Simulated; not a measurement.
## How fast states decay through AlAgSnSe2S2

Aim: relax a made-up compound, AlAgSnSe2S2, and see how good a tunnel barrier it would be. It is built by putting S for part of the Se in the AlAgSnSe4 structure of space group I-4, with the volume rescaled by atomic radii. The parent structure comes from the Materials Project.

Program: an electronic-structure code. Level of theory: LDA DFT, plane waves, PAW files, in the first sound run; inputs show where later runs differ. Results are calculated unless marked as measured.

This is a report of a sequence of runs, with most program output left out.

The structure was built from a prototype and need not be the compound's stable phase.

## Step 1: The starting structure

Symmetry: P1, No. 1, triclinic system. Conventional cell: a = 5.939 Å, b = 5.939 Å, c = 6.763 Å, α = 116.04°, β = 116.04°, γ = 90.00°. Nearest to Al lie 2 Se at 2.37 Å and 2 S at 2.37 Å. Ag has 2 S at 2.63 Å and 2 Se at 2.63 Å nearest. Nearest to Sn lie 2 S at 2.54 Å and 2 Se at 2.54 Å. Nearest to Se lie 1 Al at 2.37 Å and 1 Sn at 2.54 Å and 1 Ag at 2.63 Å. Nearest to S lie 1 Al at 2.37 Å and 1 Sn at 2.54 Å and 1 Ag at 2.63 Å. Nearest to S lie 1 Al at 2.37 Å and 1 Sn at 2.54 Å and 1 Ag at 2.63 Å. It derives from AlAgSnSe4. S for part of the Se in the AlAgSnSe4 structure of space group I-4. Farther neighbours and most contacts between anions are not listed.

## Step 2: Cell and atoms at rest

The substituted atoms don't fit the parent's cell, so cell and atoms relax together. A small smearing keeps the run stable in case the gap closes on the way.

File input.yaml:

```yaml
crystal:
  lattice:
    - [-2.9692997846, 2.9692997846, 5.3012177514]
    - [2.9692997846, -2.9692997846, 5.3012177514]
    - [2.9692997846, 2.9692997846, -5.3012177514]
  atoms:
    - { symbol: Al, position: [0.5, 0.5, 0.0] }
    - { symbol: Ag, position: [0.75, 0.25, 0.5] }
    - { symbol: Sn, position: [0.25, 0.75, 0.5] }
    - { symbol: Se, position: [0.862673, 0.367191, 0.014159] }
    - { symbol: S, position: [0.353032, 0.848514, 0.985841] }
    - { symbol: S, position: [0.632809, 0.646968, 0.495482] }
    - { symbol: Se, position: [0.151486, 0.137327, 0.504518] }
kpoints:
  mp_grid: { grid: [4, 4, 6] }
scf:
  occupations: { method: gaussian, width: 0.03 }
hamiltonian:
  xc: lda
output:
  forces: true
  stress: true
relax:
  f_tol: 0.02
  max_steps: 60
  cell: {}
```

Started as:

```sh
dft run input.yaml --threads 2 --pin off --max-ram 4096MiB --backend cpu --events-out ev --progress --plain --runs-dir out
```

Wall time 2.1 min (2 threads of Arm Neoverse V2, shared host); peak memory 0.67 GiB; 4.2 min of CPU time.

Step by step:

| step | energy less that of the first step (eV) | largest force component (eV/Å) | pressure (GPa) | volume (Å³) |
| --- | --- | --- | --- | --- |
| 1 | 0.0000 | 1.2519 | -4.79 | 186.96 |
| 2 | -0.4351 | 0.5065 | 0.65 | 164.75 |
| 3 | -0.4719 | 0.1788 | -0.10 | 166.26 |
| 4 | -0.4761 | 0.0186 | 0.04 | 166.19 |
| 5 | -0.4770 | 0.0186 | 0.02 | 166.17 |
| 6 | -0.4769 | 0.0205 | -0.03 | 166.19 |
| 7 | -0.4771 | 0.0022 | 0.00 | 166.13 |
| 8* | -0.4739 | 0.0026 | 0.00 | 166.13 |

Relaxation steps marked * repeat the geometry before them on a plane-wave basis chosen anew for their cell, so energy and pressure can jump there. Relaxation step 6 was tried and not accepted.

| cell as run | before | after | change |
| --- | --- | --- | --- |
| a (Å) | 6.763 | 6.583 | -2.7 % |
| b (Å) | 6.763 | 6.554 | -3.1 % |
| c (Å) | 6.763 | 6.504 | -3.8 % |
| α (°) | 127.91 | 128.90 | +0.8 % |
| β (°) | 127.91 | 128.75 | +0.7 % |
| γ (°) | 76.77 | 74.98 | -2.3 % |
| volume (Å³/atom) | 26.71 | 23.73 | -11.1 % |

The atoms that moved most (Å, as changes of fractional coordinates times the final cell):

| atom | dx | dy | dz | length |
| --- | --- | --- | --- | --- |
| Se4 | -0.098 | 0.079 | -0.069 | 0.144 |
| Se7 | -0.045 | -0.108 | 0.060 | 0.132 |
| Ag2 | 0.023 | -0.066 | 0.009 | 0.070 |
| S5 | 0.036 | 0.041 | 0.032 | 0.063 |
| Al1 | 0.057 | 0.003 | -0.001 | 0.057 |
| S6 | 0.019 | 0.020 | -0.026 | 0.038 |
| Sn3 | 0.008 | 0.031 | -0.005 | 0.033 |

Numbers from this step:

| Property | Result |
| --- | --- |
| free energy | -26359.6866 eV |
| Fermi energy | 7.331 eV |
| pressure | -0.002984 GPa |

The largest force component on a free atom ends at 0.0026 eV/Å.

## Step 3: The bulk crystal and its band edges

The energy window and the wavevectors of the next steps follow from the band edges, so these are searched first, off the mesh as well.

File input.yaml:

```yaml
crystal:
  lattice:
    - [-2.7953400325, 2.8750221201, 5.2211273247]
    - [2.8446259771, -2.7923902497, 5.2024497198]
    - [2.7877889108, 2.7848391279, -5.1748438468]
  atoms:
    - { symbol: Al, position: [0.5004773573, 0.5100856459, 0.0107721426] }
    - { symbol: Ag, position: [0.7393562133, 0.2550820735, 0.492543041] }
    - { symbol: Sn, position: [0.254945673, 0.7508813617, 0.5069326559] }
    - { symbol: Se, position: [0.8699804818, 0.343126041, 0.010725299] }
    - { symbol: S, position: [0.3632285238, 0.8579162191, 0.9994144753] }
    - { symbol: S, position: [0.6338199331, 0.6477785928, 0.5023723289] }
    - { symbol: Se, position: [0.1381918176, 0.135130066, 0.4772400574] }
kpoints:
  mp_grid: { grid: [6, 6, 6] }
  band_path: { path: [VBM, CBM], npoints: 30 }
scf:
  occupations: { method: fixed }
hamiltonian:
  xc: lda
output:
  eigenvalues: true
  write_potential: true
  write_density: true
  volumetric_format: npy
```

Wall time 1.7 min (2 threads); peak memory 0.83 GiB; 3.4 min of CPU time.

Numbers from this step:

* free energy: -26359.6879 eV
* Fermi energy: 6.725 eV
* gap on the k-mesh: 1.212 eV
* gap on path: 1.212 eV, by band count; negative where bands overlap
* direct gap on path: 1.212 eV
* edge places on path: 0, 0 1/A along the path

Levels at VBM (eV): -7.32, -4.81, -4.51, -4.01, -3.94, -3.83, -3.62, -3.53, -3.41, -3.07, -2.76, -2.02, -1.98, -1.70, -0.51, -0.03, 0.00, 1.21, 2.96, 3.48, 4.59, 4.61, 5.32, 5.54, 5.85.

The searched edges give 1.21 eV, as on the mesh.

## Step 4: Complex bands

This step: LDA DFT, plane waves, PAW files; complex bands by layer matching along the plane's normal.

The same crystal is laid in a cell whose first two vectors span the (001) plane (indices of the standard conventional cell, whose axes can be ordered otherwise than in the bulk input). At fixed energy and wavevector in the plane the solver finds all kz, real and complex. A few wavevectors are listed, (0, 0) and (0.5, 0) in units of the plane's reciprocal vectors; the slowest state needn't be among them.

File input.yaml:

```yaml
crystal:
  lattice:
    - [5.632487601, 0.0, 0.0]
    - [-0.014912, 5.66003588, 0.0]
    - [2.858919013, 2.914049851, 5.211091957]
  atoms:
    - { symbol: Al, position: [0.5102947853, 0.5006864967, 0.9997908606] }
    - { symbol: Ag, position: [0.7531868277, 0.2374609675, 0.5018952458] }
    - { symbol: Sn, position: [0.2519869829, 0.7560512942, 0.4988943788] }
    - { symbol: Se, position: [0.1407448172, 0.667599258, 0.2023812238] }
    - { symbol: S, position: [0.6361859515, 0.1414982562, 0.2217302676] }
    - { symbol: S, position: [0.8685523958, 0.8545937361, 0.779226197] }
    - { symbol: Se, position: [0.3390482398, 0.3421099914, 0.7960818262] }
kpoints:
  mp_grid: { grid: [6, 6, 6] }
scf:
  occupations: { method: fixed }
hamiltonian:
  xc: lda
output:
  eigenvalues: true
  transmission:
    leads: [[0, 0]]
    kpoints: [[0.0, 0.0], [0.5, 0.0]]
    e_range: [-1.0, 2.21]
    de: 0.05
```

Wall time 99 s (2 threads); peak memory 1.1 GiB.

This step gave:

| Quantity | Value |
| --- | --- |
| level to which the leads are filled | 0.6061 eV from the Fermi level |
| decay constant at the filling level, zone centre | 0.1818 Å⁻¹ |
| decay constant at the filling level, slowest listed point | 0.1818 Å⁻¹ |

K parallel (0, 0); values up to 1.5 1/Å, a degenerate pair printed once or twice; energies at which all values exceed this have no row. The Im kz of the slowest decaying states by energy, zero at the highest filled level on the SCF mesh:

| energy (eV) | decay 1 (Å⁻¹) | decay 2 (Å⁻¹) | decay 3 (Å⁻¹) | decay 4 (Å⁻¹) |
| --- | --- | --- | --- | --- |
| -1.00 | 0.178 | 0.179 | 0.216 | 0.546 |
| -0.85 | 0.0886 | 0.188 | 0.207 | 0.539 |
| -0.70 | 0.175 | 0.185 | 0.200 | 0.535 |
| -0.50 | 0.0291 | 0.109 | 0.240 | 0.532 |
| -0.35 | 0.124 | 0.147 | 0.207 | 0.255 |
| -0.20 | 0.159 | 0.207 | 0.243 | 0.263 |
| -0.05 | 0.178 | 0.236 | 0.264 | 0.527 |
| 0.00 | 0.00585 | 0.0806 | 0.182 | 0.244 |
| 0.10 | 0.138 | 0.165 | 0.185 | 0.256 |
| 0.30 | 0.193 | 0.236 | 0.266 | 0.285 |
| 0.45 | 0.190 | 0.261 | 0.272 | 0.277 |
| 0.60 | 0.182 | 0.252 | 0.275 | 0.289 |
| 0.75 | 0.167 | 0.241 | 0.276 | 0.288 |
| 0.90 | 0.145 | 0.227 | 0.274 | 0.284 |
| 1.10 | 0.0927 | 0.203 | 0.267 | 0.276 |
| 1.25 | 0.180 | 0.260 | 0.268 | 0.397 |
| 1.40 | 0.147 | 0.250 | 0.257 | 0.410 |
| 1.55 | 0.0960 | 0.238 | 0.244 | 0.419 |
| 1.70 | 0.223 | 0.229 | 0.413 | 0.432 |
| 1.90 | 0.0214 | 0.198 | 0.204 | 0.372 |
| 2.05 | 0.0940 | 0.174 | 0.181 | 0.346 |
| 2.20 | 0.119 | 0.142 | 0.151 | 0.320 |

K parallel (0, 0). The Re kz of states that move upwards by energy, zero at the highest filled level on the SCF mesh:

| energy (eV) | channel 1 (Å⁻¹) | channel 2 (Å⁻¹) |
| --- | --- | --- |
| -1.00 | - | - |
| -0.85 | -0.300 | - |
| -0.70 | -0.179 | - |
| -0.55 | -0.0741 | - |
| -0.40 | -0.365 | -0.338 |
| -0.25 | -0.252 | -0.233 |
| -0.10 | -0.148 | -0.123 |
| 0.00 | - | - |
| 0.05 | - | - |
| 0.20 | - | - |
| 0.35 | - | - |
| 0.50 | - | - |
| 0.70 | - | - |
| 0.85 | - | - |
| 1.00 | - | - |
| 1.15 | - | - |
| 1.30 | 0.0881 | - |
| 1.45 | 0.152 | - |
| 1.60 | 0.206 | - |
| 1.75 | -0.488 | 0.261 |
| 1.90 | - | - |
| 2.05 | - | - |
| 2.20 | - | - |

K parallel (0.5, 0); values up to 1.5 1/Å, a degenerate pair printed once or twice; energies at which all values exceed this have no row. The Im kz of the slowest decaying states by energy, zero at the highest filled level on the SCF mesh:

| energy (eV) | decay 1 (Å⁻¹) | decay 2 (Å⁻¹) | decay 3 (Å⁻¹) | decay 4 (Å⁻¹) |
| --- | --- | --- | --- | --- |
| -1.00 | 0.0555 | 0.141 | 0.176 | 0.710 |
| -0.85 | 0.0897 | 0.142 | 0.184 | 0.186 |
| -0.75 | 0.149 | 0.194 | 0.217 | 0.690 |
| -0.60 | 0.0878 | 0.185 | 0.248 | 0.680 |
| -0.50 | 0.105 | 0.145 | 0.162 | 0.264 |
| -0.35 | 0.0187 | 0.0603 | 0.241 | 0.286 |
| -0.25 | 0.273 | 0.305 | 0.672 | 0.853 |
| -0.10 | 0.148 | 0.298 | 0.333 | 0.680 |
| 0.00 | 0.210 | 0.306 | 0.351 | 0.693 |
| 0.15 | 0.269 | 0.315 | 0.373 | 0.733 |
| 0.30 | 0.299 | 0.334 | 0.388 | 0.810 |
| 0.40 | 0.311 | 0.348 | 0.395 | 0.749 |
| 0.55 | 0.323 | 0.367 | 0.404 | 0.699 |
| 0.65 | 0.328 | 0.379 | 0.408 | 0.674 |
| 0.80 | 0.332 | 0.393 | 0.414 | 0.643 |
| 0.90 | 0.334 | 0.401 | 0.418 | 0.624 |
| 1.05 | 0.334 | 0.412 | 0.421 | 0.598 |
| 1.20 | 0.332 | 0.421 | 0.423 | 0.573 |
| 1.30 | 0.330 | 0.423 | 0.426 | 0.556 |
| 1.45 | 0.325 | 0.422 | 0.434 | 0.529 |
| 1.55 | 0.321 | 0.420 | 0.437 | 0.510 |
| 1.70 | 0.313 | 0.413 | 0.438 | 0.483 |
| 1.80 | 0.306 | 0.406 | 0.434 | 0.467 |
| 1.95 | 0.292 | 0.386 | 0.421 | 0.443 |
| 2.05 | 0.278 | 0.355 | 0.404 | 0.425 |
| 2.20 | 0.242 | 0.303 | 0.318 | 0.392 |

At the listed wavevectors the last open channel is at -0.05 eV and the next at +1.25 eV on the grid. At +0.60 eV, the grid energy nearest the filling level (the middle of the gap on the SCF mesh), the slowest state at the listed wavevectors decays with κ = 0.182 Å⁻¹, its amplitude falling by e over 5.5 Å. Through 1 nm of this crystal that state's transmission falls by exp(−2 × 0.182 Å⁻¹ × 10 Å) = 0.026.

## Step 5: Decay over the two-dimensional zone

The listed points could miss the slowest state, so one energy near mid-gap is solved on a mesh of 8×8.

input.yaml, as its differences from that of step 4:

```diff
@@ -21,6 +21,2 @@
   eigenvalues: true
-  transmission:
-    leads: [[0, 0]]
-    kpoints: [[0.0, 0.0], [0.5, 0.0]]
-    e_range: [-1.0, 2.21]
-    de: 0.05
+  transmission: { leads: [[0, 0]], kmesh: [8, 8], e_range: [0.61, 0.62], de: 0.05 }
```

Wall time 2.2 min (2 threads); peak memory 1.1 GiB; 4.3 min of CPU time.

This step gave:

- least decay constant on the mesh: 0.181 Å⁻¹

Slowest decay constant (1/Å; 0 where a channel is open) over k1 and k2. At 0.6100 eV from the Fermi level.

Values, 8 rows by 8 columns:
```
0.242 0.234 0.266 0.310 0.324 0.303 0.265 0.233
0.352 0.272 0.269 0.268 0.278 0.264 0.257 0.285
0.351 0.340 0.271 0.248 0.245 0.259 0.286 0.334
0.326 0.336 0.297 0.257 0.181 0.257 0.297 0.336
0.351 0.334 0.286 0.259 0.245 0.248 0.271 0.340
0.352 0.285 0.257 0.264 0.278 0.268 0.269 0.272
0.242 0.233 0.265 0.303 0.324 0.310 0.266 0.234
0.185 0.240 0.329 0.335 0.336 0.335 0.329 0.240
```
Columns: k1 (b1) from -0.5 to 0.375; rows upwards: k2 (b2) from -0.5 to 0.375.

The least value on the mesh is 0.181 Å⁻¹ at +0.61 eV. At that energy the listed points give about 0.181 Å⁻¹ by interpolation, so the mesh holds no clearly slower state.

## Step 6: Band edges at another level

This step: PBEsol DFT, plane waves, PAW files.

The edges again with PBEsol, at the same atoms.

File input.yaml:

```yaml
crystal:
  lattice:
    - [-2.7953400325, 2.8750221201, 5.2211273247]
    - [2.8446259771, -2.7923902497, 5.2024497198]
    - [2.7877889108, 2.7848391279, -5.1748438468]
  atoms:
    - { symbol: Al, position: [0.5004773573, 0.5100856459, 0.0107721426] }
    - { symbol: Ag, position: [0.7393562133, 0.2550820735, 0.492543041] }
    - { symbol: Sn, position: [0.254945673, 0.7508813617, 0.5069326559] }
    - { symbol: Se, position: [0.8699804818, 0.343126041, 0.010725299] }
    - { symbol: S, position: [0.3632285238, 0.8579162191, 0.9994144753] }
    - { symbol: S, position: [0.6338199331, 0.6477785928, 0.5023723289] }
    - { symbol: Se, position: [0.1381918176, 0.135130066, 0.4772400574] }
kpoints:
  mp_grid: { grid: [6, 6, 6] }
  band_path: { path: [VBM, CBM], npoints: 30 }
scf:
  occupations: { method: fixed }
hamiltonian:
  xc: pbesol
output:
  eigenvalues: true
```

Run time: 100 s. Hardware: 2 threads; peak memory 0.84 GiB; 3.3 min of CPU time.

Numbers from this step:

| Item | Value |
| --- | --- |
| free energy | -26618.3395 eV |
| Fermi energy | 6.894 eV |
| gap on the k-mesh | 1.303 eV |
| gap on path | 1.303 eV, by band count; negative where bands overlap |
| direct gap on path | 1.303 eV |

Levels at VBM (eV): -7.28, -4.79, -4.50, -4.00, -3.93, -3.81, -3.61, -3.51, -3.39, -3.05, -2.73, -2.02, -1.98, -1.69, -0.50, -0.03, 0.00, 1.30, 2.98, 3.54, 4.63, 4.66, 5.40, 5.59, 5.87.

The searched edges give 1.30 eV, as on the mesh.

[end of part 1 of 2]

[Logs are printed without paths, hosts, clocks, repeated set-up lines and the standing remarks that a program may print on its own settings, such as how far it seeks lower states.]

[Hosts, paths, dates, database ids (printed as entryN), source tags and the programs' standing remarks are cut or masked in the printed files.]
